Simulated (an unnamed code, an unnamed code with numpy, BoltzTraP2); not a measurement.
# Strain and the band edges of BaCaS2 (invented, alpha-NaFeO2 type), part 2 of 2

What does a small strain do to the gap and valleys of BaCaS2 (invented, alpha-NaFeO2 type)? The cell was relaxed beforehand at this level; its volume lies 2.2 % over that of the starting entry.

unnamed code; DFT PBE, scalar-relativistic, plane waves, PAW.

So far. Step 5 (Strained cell: uniform, -0.5 %): The pressure is 0.75 GPa.

### Step 8. Strained cell: along z, +0.5 %

A stretch along z gives the potentials and stresses for that axis.

The cell differs from the one that the last finished run ended in (a 7.462 → 7.498 Å, b 7.462 → 7.498 Å, c 7.465 → 7.498 Å).

File input.yaml:

```yaml
crystal:
  lattice:
    - [2.1425572819, 1.237006192, 7.0780408455]
    - [-2.1425572819, 1.237006192, 7.0780408455]
    - [0.0, -2.4740118784, 7.0780409348]
  atoms:
    - { symbol: Ca, position: [1.0, 0.0, 0.0] }
    - { symbol: Ba, position: [0.5, 0.5, 0.5] }
    - { symbol: S, position: [0.2588210962, 0.2588210962, 0.2588210962] }
    - { symbol: S, position: [0.7411789038, 0.7411789038, 0.7411789038] }
kpoints:
  mp_grid: { grid: [6, 6, 6] }
hamiltonian:
  xc: pbe
scf:
  occupations: { method: gaussian, width: 0.01 }
  n_extra_bands: 7
output:
  forces: true
  stress: true
  eigenvalues: true
  eigenstates:
    kpoints: [[0.0, 0.5, 0.5], [0.5, 0.0, 0.5], [0.5, 0.5, 0.0], [0.0, 0.0, 0.0]]
  write_potential: true
  volumetric_format: npy
relax:
  adjacent_minimum: "off"
  f_tol: 0.002
  max_steps: 30
```

Command:

```
$ dft run input.yaml --threads 2 --pin off --max-ram 5120MiB --backend cpu --events-out ev --progress --plain --runs-dir out
```

Numbers of over 12 decimals in the logs are rounded to 6 here.

What it wrote:

```text
[...]
Crystal: 4 atoms, lattice volume = 112.556 Å³
Basis set: ecut = 420 eV, 2165 PW (Γ), FFT grids on a1−a2, a2, −a2+a3, exchange–correlation on 60×108×60 points (8 copies of the dense FFT grid, shifted against one another)
Bands: 23, of which v1, the nominal top of the filled ones, is band 16 counted from 1 (15 counted from 0)
Symmetry: 12 space group operations
[...]
--- Relaxed structure (3 steps of the walk, 3 accepted, 0 SCFs on fresh bases) ---
  F+E_penalty+E_count = -9578.93594968 eV   max|allowed force component| = 5.075e-5 eV/Å
  atoms:
    - { symbol: Ca, position: [1.0, 0.0, 0.0] }
    - { symbol: Ba, position: [0.500000, 0.500000, 0.500000] }
    - { symbol: S, position: [0.258768, 0.258768, 0.258768] }
    - { symbol: S, position: [0.741232, 0.741232, 0.741232] }
[key lines of the parts left out:]
SCF converged after 4 iterations
Free energy (F): -9578.935950 eV
Fermi energy:    6.902479 eV
P = ⅓ Tr σ = -0.2424 GPa (-2.424 kbar)
```

The job ended after 7.4 s (2 threads of Arm Neoverse V2, shared host; peak memory 0.41 GiB; 14 s of CPU time).

From the run's Fermi level; bands 1 to 16 are filled. Levels at the listed points:

| k1 | k2 | k3 | band 14 (eV) | band 15 (eV) | band 16 (eV) | band 17 (eV) | band 18 (eV) | band 19 (eV) |
| --- | --- | --- | --- | --- | --- | --- | --- | --- |
| 0 | 0.5 | 0.5 | -2.128 | -1.607 | -1.507 | 1.076 | 4.328 | 4.348 |
| 0.5 | 0 | 0.5 | -2.128 | -1.607 | -1.507 | 1.076 | 4.328 | 4.348 |
| 0.5 | 0.5 | 0 | -2.128 | -1.607 | -1.507 | 1.076 | 4.328 | 4.348 |
| 0 | 0 | 0 | -1.137 | -1.137 | -1.076 | 2.417 | 2.792 | 2.937 |

### Step 9. Strained cell: along z, -0.5 %

The opposite sign, so that central differences cancel the even orders.

The cell differs from the one that the last finished run ended in (a 7.498 → 7.432 Å, b 7.498 → 7.432 Å, c 7.498 → 7.432 Å, α 33.2 → 33.5°, β 33.2 → 33.5°, γ 33.2 → 33.5°).

Edit input.yaml of step 8 so:

```diff
@@ -2,5 +2,5 @@
   lattice:
-    - [2.1425572819, 1.237006192, 7.0780408455]
-    - [-2.1425572819, 1.237006192, 7.0780408455]
-    - [0.0, -2.4740118784, 7.0780409348]
+    - [2.1425572819, 1.237006192, 7.0076125784]
+    - [-2.1425572819, 1.237006192, 7.0076125784]
+    - [0.0, -2.4740118784, 7.0076126668]
   atoms:
```

What it wrote:

```text
[...]
Crystal: 4 atoms, lattice volume = 111.436 Å³
Basis set: ecut = 420 eV, 2135 PW (Γ), FFT grids on a1−a2, a2, −a2+a3, exchange–correlation on 60×100×60 points (8 copies of the dense FFT grid, shifted against one another)
Bands: 23, of which v1, the nominal top of the filled ones, is band 16 counted from 1 (15 counted from 0)
Symmetry: 12 space group operations
[...]
--- Relaxed structure (3 steps of the walk, 2 accepted, 0 SCFs on fresh bases) ---
  F+E_penalty+E_count = -9578.93594401 eV   max|allowed force component| = 4.285e-5 eV/Å
  atoms:
    - { symbol: Ca, position: [1.0, 0.0, 0.0] }
    - { symbol: Ba, position: [0.5, 0.5, 0.5] }
    - { symbol: S, position: [0.258878, 0.258878, 0.258878] }
    - { symbol: S, position: [0.741122, 0.741122, 0.741122] }
[key lines of the parts left out:]
SCF converged after 4 iterations
Free energy (F): -9578.935944 eV
Fermi energy:    7.005311 eV
P = ⅓ Tr σ = 0.2524 GPa (2.524 kbar)
```

It took 7.3 s on 2 threads; peak memory 0.41 GiB; 14 s of CPU time.

From the run's Fermi level; bands 1 to 16 are filled. Levels at the listed points:

| k1 | k2 | k3 | band 14 (eV) | band 15 (eV) | band 16 (eV) | band 17 (eV) | band 18 (eV) | band 19 (eV) |
| --- | --- | --- | --- | --- | --- | --- | --- | --- |
| 0 | 0.5 | 0.5 | -2.162 | -1.632 | -1.496 | 1.058 | 4.349 | 4.369 |
| 0.5 | 0 | 0.5 | -2.162 | -1.632 | -1.496 | 1.058 | 4.349 | 4.369 |
| 0.5 | 0.5 | 0 | -2.162 | -1.632 | -1.496 | 1.058 | 4.349 | 4.369 |
| 0 | 0 | 0 | -1.155 | -1.155 | -1.058 | 2.491 | 2.81 | 2.912 |

### Step 10. Deformation potentials

Levels of different cells share no zero. Differences between bands need none; single edges are taken against a deep semicore band.

This step: DFT PBE, scalar-relativistic, plane waves, PAW (unnamed code with numpy post-processing).

This step gave:

```
modulus for uniform scaling (Voigt)     : 48 GPa
conduction volume potential             : 6.432 eV, from the deepest semicore band
valence volume potential                : 4.337 eV, from the deepest semicore band
longitudinal constants                  : 81.5, 81.5, 84.2 GPa, along x, y and z of the run's Cartesian frame, ions relaxed
bulk modulus                            : 47.9 GPa
volume deformation potential of the gap : 2.095 eV, dE_gap/dlnV
pressure coefficient of the gap         : -43.7 meV/GPa
```

Central differences at +-0.005; hydro per unit volume strain; mean over a degenerate set; potential at the nuclei: smooth potential under a Gaussian of 0.2 Å, mean over atoms; neither reference gives absolute potentials; axial rows are left out, since a level close to the edge can cross it under strain. Deformation, by row:

| strain | band | point | kx (Å⁻¹) | ky (Å⁻¹) | kz (Å⁻¹) | dE/d(strain), from the electrostatic potential at the nuclei (eV) | the same from the deepest semicore band (eV) | lowest branch less the mean (eV) | highest branch less the mean (eV) |
| --- | --- | --- | --- | --- | --- | --- | --- | --- | --- |
| hydro | conduction | F | 0.733 | 0.423 | -0.297 | - | 6.432 | - | - |
| hydro | valence | Γ | 0 | 0 | 0 | - | 4.337 | - | - |

One per cent more volume, by uniform scaling, moves the gap of 2.13 eV by +21 meV.

### Step 11. What came out

```yaml
modulus_for_uniform_scaling_voigt: 48 GPa
conduction_volume_potential: 6.432 eV, from the deepest semicore band
valence_volume_potential: 4.337 eV, from the deepest semicore band
longitudinal_constants: 81.5, 81.5, 84.2 GPa, along x, y and z of the run's Cartesian frame, ions relaxed
bulk_modulus: 47.9 GPa
volume_deformation_potential_of_the_gap: 2.095 eV, dE_gap/dlnV
pressure_coefficient_of_the_gap: -43.7 meV/GPa
```

The gap changes by 2.10 eV per unit of uniform volume strain, and by -44 meV per GPa of hydrostatic pressure. Uniform shrinking of the cell narrows the gap. Differences between bands need no reference. Shifts of a single edge depend on the reference, and the one used here is not absolute. Spin–orbit coupling is left out, which can shift and split bands of the heavier elements. The structure was built on a prototype and is not known to exist; its stability against other structures was not tested.

[Launcher and loader lines and one remark on files are left out of these logs.]

[Logs are printed without paths, hosts, clocks, repeated set-up lines and the standing remarks that a program may print on its own settings, such as how far it seeks lower states.]

[Hosts, paths, dates, database ids (printed as entryN), source tags and the programs' standing remarks are cut or masked in the printed files.]
